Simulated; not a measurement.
# Amorphous Al2O3: valence band and core levels, part 4 of 7

How wide do site differences make the core lines of amorphous Al2O3?

DFT, PBEsol, plane-wave PAW, scalar-relativistic; PAW set soft_1.

So far. Step 4 (Dynamics at 1925 K): Beyond half the shortest lattice vector, 3.6 Å, g(r) counts periodic images.

## Step 5: Dynamics at 300 K

A short run with the thermostat set to 300 K, starting from rest and too brief to equilibrate, lets it settle further; the cutoff and mesh are cut down, since only a plausible structure is wanted.

input.yaml reads:

```yaml
crystal:
  lattice:
    - [7.2578599433, 0.0, 0.0]
    - [0.0, 7.2578599433, 0.0]
    - [0.0, 0.0, 7.2578599433]
  atoms:
    - { symbol: Al, position: [0.2966718199, 0.5819691783, 0.6152558064] }
    - { symbol: Al, position: [0.3101734999, 1.1495357426, 0.7600226305] }
    - { symbol: Al, position: [-0.1857291971, 0.8772928901, 1.0698426734] }
    - { symbol: Al, position: [0.594525901, 0.1808762572, 0.1833397292] }
    - { symbol: Al, position: [0.7457368058, 0.6581478238, 0.70074886] }
    - { symbol: Al, position: [0.6635232391, 0.5368081731, 0.2457334491] }
    - { symbol: Al, position: [-0.0681001582, 0.2951632237, 1.121018448] }
    - { symbol: Al, position: [0.2129780004, 1.1039682841, 0.2071032554] }
    - { symbol: Al, position: [0.0966082539, 0.6594429266, 0.2572587113] }
    - { symbol: Al, position: [-0.0262101027, 0.3347472832, 0.5468014522] }
    - { symbol: Al, position: [0.4012990233, 0.8059842167, 0.9253742158] }
    - { symbol: Al, position: [0.0412262022, 0.946073093, 0.5247122334] }
    - { symbol: Al, position: [0.5000098481, 0.8667338776, 0.4372657206] }
    - { symbol: Al, position: [0.3425005508, 0.4680157845, 0.9935339387] }
    - { symbol: O, position: [0.6421533536, 0.745519211, 0.8925841414] }
    - { symbol: O, position: [0.0619340291, 0.1125484544, 0.6886605581] }
    - { symbol: O, position: [0.6577843052, 0.8099297185, 0.2294095618] }
    - { symbol: O, position: [-0.2130415785, 1.1111406454, 0.0012174158] }
    - { symbol: O, position: [0.0356669716, -0.1236234612, 1.1824718673] }
    - { symbol: O, position: [-0.1157377856, 0.4770950145, 0.7329829412] }
    - { symbol: O, position: [0.323410742, 0.6468978994, 1.1501199381] }
    - { symbol: O, position: [0.480326476, 0.9987759532, 0.6671366234] }
    - { symbol: O, position: [0.8622699024, 0.8002644214, 0.5403788143] }
    - { symbol: O, position: [0.5316761227, 0.6216707776, 0.5258147711] }
    - { symbol: O, position: [0.7548734853, 0.3293009101, 0.3509498767] }
    - { symbol: O, position: [-0.0932204459, 0.5457322438, 0.1556736865] }
    - { symbol: O, position: [0.4049815425, 1.1243408516, 0.3103597312] }
    - { symbol: O, position: [0.3366825824, 0.3747460456, 0.7490306935] }
    - { symbol: O, position: [0.1274950965, 0.4956496289, 0.4587605971] }
    - { symbol: O, position: [0.0261169357, 0.1438345572, 0.3582698763] }
    - { symbol: O, position: [0.5626500862, 0.4073549667, 0.0882761845] }
    - { symbol: O, position: [0.2056354494, 0.806414909, 0.4490430449] }
    - { symbol: O, position: [0.1892216373, 0.2882614168, 0.0922912671] }
    - { symbol: O, position: [0.3359594791, 1.0358275744, 0.0081492288] }
    - { symbol: O, position: [0.2445211529, 0.6509716131, 0.8441557535] }
kpoints:
  mp_grid: { grid: [1, 1, 1] }
scf:
  occupations: { method: fermi_dirac, width: 0.1 }
  n_extra_bands: 23
hamiltonian:
  xc: pbesol
  pseudopotentials: { kind: paw, paw: { folder: soft_1 }, xc_functional: pbe }
output:
  forces: true
basis:
  ecutwfc: 320
md:
  timestep: 1.5
  n_steps: 264
  ensemble: nvt_langevin
  temperature: 300
  seed: 1
```

Command:

```sh
> dft run input.yaml --threads 8 --pin off --max-ram 23552MiB --backend cpu --events-out ev --progress --plain --runs-dir out
```

Numbers of over 12 decimals in the logs are rounded to 6 here.

Output:

```text
[...]
Crystal: 35 atoms, lattice volume = 382.319 Å³
Basis set: ecut = 320 eV, 4945 PW (Γ), exchange–correlation on 90×90×90 points (8 copies of the dense FFT grid, shifted against one another)
Bands: 107, of which v1, the nominal top of the filled ones, is band 84 counted from 1 (83 counted from 0)
Symmetry: 1 space group operations
k-points: 1
[...]
SCF iter   1: F=—  HF=-19171.248554 eV  |F-HF|=—  |Δ(HF+E_count)|=         —  Δρ=1.17e-1  dr2=5.76e1  ethr=3.10e-3  ⟨swp⟩=6.0  Hψ=442  notcnv=0  defer=1
[...]
SCF iter  13: F=-19154.094928 eV  HF=-19154.094928 eV  |F-HF|=1.19e-9  |Δ(HF+E_count)|=   5.71e-9  Δρ=1.98e-6  dr2=1.18e-8  ethr=2.08e-11  ⟨swp⟩=4.0  Hψ=342  notcnv=0
SCF 1 converged in 13 iterations: F = -19154.094928 eV  dr2 = 1.18e-8
[...]
md step     0: t =     0.00 fs  T =     0.0 K  F+E_penalty+E_count = -19154.09492830 eV  E_kin = 0.000000 eV  (13 SCF iters)
[...]
SCF iter   7: F=-19154.323483 eV  HF=-19154.323483 eV  |F-HF|=3.26e-9  |Δ(HF+E_count)|=   8.85e-9  Δρ=1.83e-6  dr2=1.20e-8  ethr=2.08e-11  ⟨swp⟩=4.0  Hψ=335  notcnv=0
SCF 2 converged in 7 iterations: F = -19154.323483 eV  dr2 = 1.20e-8
md step     1: t =     1.50 fs  T =    55.6 K  F+E_penalty+E_count = -19154.32348256 eV  E_kin = 0.251487 eV  (7 SCF iters)
[...]
SCF iter   8: F=-19154.954940 eV  HF=-19154.954940 eV  |F-HF|=5.34e-9  |Δ(HF+E_count)|=   3.66e-9  Δρ=1.49e-6  dr2=9.04e-9  ethr=2.08e-11  ⟨swp⟩=3.0  Hψ=393  notcnv=0
SCF 3 converged in 8 iterations: F = -19154.954940 eV  dr2 = 9.04e-9
md step     2: t =     3.00 fs  T =   198.3 K  F+E_penalty+E_count = -19154.95494048 eV  E_kin = 0.897310 eV  (8 SCF iters)
[... from here on, the SCF cycles and remarks between the steps are left out ...]
md step     3: t =     4.50 fs  T =   390.0 K  F+E_penalty+E_count = -19155.84085867 eV  E_kin = 1.764397 eV  (8 SCF iters)
md step     4: t =     6.00 fs  T =   612.9 K  F+E_penalty+E_count = -19156.81047048 eV  E_kin = 2.772809 eV  (8 SCF iters)
md step     5: t =     7.50 fs  T =   803.6 K  F+E_penalty+E_count = -19157.71318139 eV  E_kin = 3.635650 eV  (6 SCF iters)
md step     6: t =     9.00 fs  T =   933.3 K  F+E_penalty+E_count = -19158.43335085 eV  E_kin = 4.222464 eV  (6 SCF iters)
md step     7: t =    10.50 fs  T =  1042.7 K  F+E_penalty+E_count = -19158.93403530 eV  E_kin = 4.717284 eV  (6 SCF iters)
md step     8: t =    12.00 fs  T =  1086.9 K  F+E_penalty+E_count = -19159.22831579 eV  E_kin = 4.917103 eV  (6 SCF iters)
md step     9: t =    13.50 fs  T =  1060.2 K  F+E_penalty+E_count = -19159.35324989 eV  E_kin = 4.796487 eV  (6 SCF iters)
md step    10: t =    15.00 fs  T =  1062.3 K  F+E_penalty+E_count = -19159.36487325 eV  E_kin = 4.805976 eV  (9 SCF iters)
md step    11: t =    16.50 fs  T =  1027.3 K  F+E_penalty+E_count = -19159.29329421 eV  E_kin = 4.647780 eV  (6 SCF iters)
md step    12: t =    18.00 fs  T =   992.0 K  F+E_penalty+E_count = -19159.15543516 eV  E_kin = 4.487798 eV  (6 SCF iters)
md step    13: t =    19.50 fs  T =   922.0 K  F+E_penalty+E_count = -19158.98055670 eV  E_kin = 4.171171 eV  (7 SCF iters)
md step    14: t =    21.00 fs  T =   837.5 K  F+E_penalty+E_count = -19158.80039122 eV  E_kin = 3.788739 eV  (6 SCF iters)
md step    15: t =    22.50 fs  T =   789.1 K  F+E_penalty+E_count = -19158.65710325 eV  E_kin = 3.569958 eV  (6 SCF iters)
md step    16: t =    24.00 fs  T =   733.5 K  F+E_penalty+E_count = -19158.60079508 eV  E_kin = 3.318297 eV  (6 SCF iters)
md step    17: t =    25.50 fs  T =   731.9 K  F+E_penalty+E_count = -19158.65292261 eV  E_kin = 3.311029 eV  (6 SCF iters)
md step    18: t =    27.00 fs  T =   753.4 K  F+E_penalty+E_count = -19158.80040469 eV  E_kin = 3.408488 eV  (6 SCF iters)
md step    19: t =    28.50 fs  T =   819.2 K  F+E_penalty+E_count = -19159.03229715 eV  E_kin = 3.705925 eV  (6 SCF iters)
md step    20: t =    30.00 fs  T =   872.4 K  F+E_penalty+E_count = -19159.32039459 eV  E_kin = 3.946645 eV  (9 SCF iters)
md step    21: t =    31.50 fs  T =   904.8 K  F+E_penalty+E_count = -19159.60290662 eV  E_kin = 4.093258 eV  (6 SCF iters)
md step    22: t =    33.00 fs  T =   931.2 K  F+E_penalty+E_count = -19159.80918965 eV  E_kin = 4.212824 eV  (6 SCF iters)
md step    23: t =    34.50 fs  T =   951.8 K  F+E_penalty+E_count = -19159.90789218 eV  E_kin = 4.306069 eV  (6 SCF iters)
md step    24: t =    36.00 fs  T =   909.8 K  F+E_penalty+E_count = -19159.89661463 eV  E_kin = 4.116195 eV  (6 SCF iters)
md step    25: t =    37.50 fs  T =   875.9 K  F+E_penalty+E_count = -19159.79978436 eV  E_kin = 3.962542 eV  (6 SCF iters)
md step    26: t =    39.00 fs  T =   782.5 K  F+E_penalty+E_count = -19159.66531542 eV  E_kin = 3.540231 eV  (6 SCF iters)
md step    27: t =    40.50 fs  T =   728.7 K  F+E_penalty+E_count = -19159.53944353 eV  E_kin = 3.296551 eV  (6 SCF iters)
md step    28: t =    42.00 fs  T =   657.4 K  F+E_penalty+E_count = -19159.45498821 eV  E_kin = 2.974038 eV  (6 SCF iters)
md step    29: t =    43.50 fs  T =   644.2 K  F+E_penalty+E_count = -19159.43298724 eV  E_kin = 2.914648 eV  (6 SCF iters)
md step    30: t =    45.00 fs  T =   634.6 K  F+E_penalty+E_count = -19159.45952106 eV  E_kin = 2.870959 eV  (9 SCF iters)
md step    31: t =    46.50 fs  T =   645.9 K  F+E_penalty+E_count = -19159.51486529 eV  E_kin = 2.922212 eV  (6 SCF iters)
md step    32: t =    48.00 fs  T =   669.5 K  F+E_penalty+E_count = -19159.57770120 eV  E_kin = 3.028900 eV  (6 SCF iters)
md step    33: t =    49.50 fs  T =   643.2 K  F+E_penalty+E_count = -19159.62136276 eV  E_kin = 2.909784 eV  (6 SCF iters)
md step    34: t =    51.00 fs  T =   636.9 K  F+E_penalty+E_count = -19159.63835086 eV  E_kin = 2.881263 eV  (7 SCF iters)
md step    35: t =    52.50 fs  T =   620.4 K  F+E_penalty+E_count = -19159.63657601 eV  E_kin = 2.806830 eV  (6 SCF iters)
md step    36: t =    54.00 fs  T =   616.7 K  F+E_penalty+E_count = -19159.61783378 eV  E_kin = 2.789834 eV  (6 SCF iters)
md step    37: t =    55.50 fs  T =   609.8 K  F+E_penalty+E_count = -19159.58701215 eV  E_kin = 2.758846 eV  (6 SCF iters)
md step    38: t =    57.00 fs  T =   603.5 K  F+E_penalty+E_count = -19159.55405349 eV  E_kin = 2.730490 eV  (6 SCF iters)
md step    39: t =    58.50 fs  T =   598.4 K  F+E_penalty+E_count = -19159.52580339 eV  E_kin = 2.707146 eV  (7 SCF iters)
[...]
md step    68: t =   102.00 fs  T =   476.4 K  F+E_penalty+E_count = -19159.95130331 eV  E_kin = 2.155418 eV  (6 SCF iters)
md step    69: t =   103.50 fs  T =   474.2 K  F+E_penalty+E_count = -19160.03441475 eV  E_kin = 2.145357 eV  (6 SCF iters)
md step    70: t =   105.00 fs  T =   461.7 K  F+E_penalty+E_count = -19160.10695204 eV  E_kin = 2.088740 eV  (9 SCF iters)
md step    71: t =   106.50 fs  T =   471.7 K  F+E_penalty+E_count = -19160.16888992 eV  E_kin = 2.134074 eV  (6 SCF iters)
md step    72: t =   108.00 fs  T =   467.0 K  F+E_penalty+E_count = -19160.22114935 eV  E_kin = 2.112828 eV  (7 SCF iters)
md step    73: t =   109.50 fs  T =   466.4 K  F+E_penalty+E_count = -19160.26702991 eV  E_kin = 2.110116 eV  (6 SCF iters)
md step    74: t =   111.00 fs  T =   489.4 K  F+E_penalty+E_count = -19160.30772933 eV  E_kin = 2.213924 eV  (6 SCF iters)
md step    75: t =   112.50 fs  T =   488.6 K  F+E_penalty+E_count = -19160.33335881 eV  E_kin = 2.210314 eV  (6 SCF iters)
md step    76: t =   114.00 fs  T =   478.8 K  F+E_penalty+E_count = -19160.33920941 eV  E_kin = 2.166065 eV  (6 SCF iters)
md step    77: t =   115.50 fs  T =   480.0 K  F+E_penalty+E_count = -19160.33128588 eV  E_kin = 2.171425 eV  (6 SCF iters)
md step    78: t =   117.00 fs  T =   463.4 K  F+E_penalty+E_count = -19160.30223725 eV  E_kin = 2.096598 eV  (6 SCF iters)
SCF iter   1: F=—  HF=-19160.256409 eV  |F-HF|=—  |Δ(HF+E_count)|=         —  Δρ=2.05e-4  dr2=1.50e-4  ethr=9.72e-7  ⟨swp⟩=4.0  Hψ=275  notcnv=0  defer=18
[...]
SCF iter   6: F=-19160.256370 eV  HF=-19160.256370 eV  |F-HF|=1.76e-8  |Δ(HF+E_count)|=   5.30e-9  Δρ=3.08e-6  dr2=2.84e-8  ethr=2.08e-11  ⟨swp⟩=4.0  Hψ=345  notcnv=0
SCF 80 converged in 6 iterations: F = -19160.256370 eV  dr2 = 2.84e-8
md step    79: t =   118.50 fs  T =   430.0 K  F+E_penalty+E_count = -19160.25636968 eV  E_kin = 1.945211 eV  (6 SCF iters)
[...]
SCF iter   1: F=—  HF=-19160.212797 eV  |F-HF|=—  |Δ(HF+E_count)|=         —  Δρ=2.22e-3  dr2=2.15e-2  ethr=1.27e-5  ⟨swp⟩=3.0  Hψ=351  notcnv=0
[...]
```

The job ended after 2.8 min (8 threads of Arm Neoverse V1, shared host; peak memory 0.39 GiB; 15 min of CPU time).

Rows from the run:

```
time (fs)  T (K)  potential (meV/atom)
      0.0      0                   0.0
     27.0    753                -134.4
     52.5    620                -158.3
     79.5    545                -157.9
    105.0    462                -171.8
    132.0    452                -181.0
    159.0    485                -189.8
    184.5    394                -179.9
    211.5    426                -188.4
    237.0    412                -189.2
    264.0    363                -187.8
    291.0    421                -198.5
    316.5    326                -190.6
    343.5    339                -193.7
    369.0    320                -198.0
    396.0    363                -203.3
```

Mean square displacement at the end: Al 0.060 Å², O 0.11 Å².

Positions (Å) and forces (eV/Å) at 396.0 fs:

```xyz
35
Lattice="7.258 0.000 0.000 0.000 7.258 0.000 0.000 0.000 7.258" Properties=species:S:1:pos:R:3:forces:R:3 pbc="T T T"
Al    2.269    3.812    4.297    0.165   -0.339   -2.863
Al    2.429    8.133    5.373   -1.098    0.273    1.147
Al   -1.563    6.344    7.705    0.879    0.844    0.614
Al    4.237    1.374    1.524    0.135   -0.014    0.336
Al    5.315    4.721    5.007    0.761   -0.903   -0.572
Al    4.709    4.120    1.952    0.262   -0.607    0.243
Al   -0.639    2.221    8.399    0.501   -0.576    0.002
Al    1.453    7.803    1.193   -0.959   -0.551   -0.115
Al    0.725    4.828    1.842    1.211   -0.141   -1.067
Al   -0.340    2.324    4.018    0.685   -0.831   -1.470
Al    2.959    5.788    6.551   -0.393    0.391    0.526
Al    0.262    6.870    3.659   -0.461   -0.032    0.838
Al    3.464    6.318    3.192   -1.157   -0.433   -0.126
Al    2.314    3.279    7.033   -0.078    0.208    0.417
O     4.729    5.463    6.501    0.456   -0.635    0.311
O     0.669    0.894    4.874    0.390   -0.022   -0.281
O     4.563    5.964    1.792    0.323   -0.438   -0.100
O    -1.792    8.154    0.347    0.560    0.151    0.707
O     0.156   -0.924    8.136    0.838    0.148   -0.063
O    -1.099    3.218    5.231   -0.540    0.771    0.430
O     2.284    4.752    8.043   -0.776    0.510    0.518
O     3.359    6.759    4.908    0.089    0.455   -1.131
O     6.152    5.870    4.044    0.775    0.727   -0.400
O     3.912    4.515    3.679   -0.366   -0.930   -0.186
O     5.450    2.303    2.699   -0.748    0.454   -0.746
O    -0.806    4.077    1.187   -1.020   -0.867    0.384
O     2.916    7.861    2.380   -0.037    0.698    0.077
O     2.882    2.558    5.435    0.172   -1.662   -0.375
O     0.929    3.372    3.126    0.495   -0.066    0.864
O     0.096    0.906    2.450    0.596    0.924   -0.467
O     3.810    2.922    0.885   -0.327    0.466   -0.256
O     1.599    5.806    3.131    0.007    0.384    0.003
O     0.972    2.160    0.297    0.291   -0.570    0.943
O     2.629    7.426   -0.133   -0.688    0.884   -0.378
O     1.957    4.657    5.672   -0.942    1.330    2.239
```

From the last frames. Table of pair distribution g(r) by r; read off at these points:

```
r (Å)    O–O    O–Al  Al–Al
 0.03      0       0      0
 0.22      0       0      0
 0.35      0       0      0
 0.54      0       0      0
 0.73      0       0      0
 0.92      0       0      0
 1.05      0       0      0
 1.24      0       0      0
 1.43      0       0      0
 1.62      0  0.0777      0
 1.75      0    6.81      0
 1.94      0    6.13      0
 2.13      0   0.405      0
 2.25      0       0      0
 2.44   1.14   0.204      0
 2.64   2.31  0.0586   1.58
 2.76   2.63   0.374  0.721
 2.83   1.60   0.561   2.60
 2.95   2.87   0.350   1.82
 3.14  0.577   0.557   2.35
 3.33   1.05    1.01   1.92
 3.46   1.16   0.646  0.408
 3.65  0.733    1.74      0
 3.84  0.442    1.05  0.290
 4.03  0.167    1.40  0.488
 4.16  0.204    1.72  0.636
 4.35  0.574    1.13  0.646
 4.54  0.843   0.938  0.652
 4.67   1.78    1.19  0.224
 4.73   1.16    1.46  0.519
 4.86  0.886   0.708  0.932
 4.92   1.61   0.799   1.69
 5.05   1.20   0.503  0.815
```

Beyond half the shortest lattice vector, 3.6 Å, g(r) counts periodic images.

This step gave:

```yaml
free_energy: -19161.2090 eV
fermi_energy: 6.903 eV
gap_by_band_count: 3.225 eV
```

(Continued in part 5 of 7.)

[Logs are printed without paths, hosts, clocks, repeated set-up lines and the standing remarks that a program may print on its own settings, such as how far it seeks lower states.]

[Hosts, paths, dates, database ids (printed as entryN), source tags and the programs' standing remarks are cut or masked in the printed files.]

[Maps of the electrostatic potential energy from the program leave out the sawtooth potential of an applied field or a dipole correction, so their vacuum need not be flat; work functions include it.]
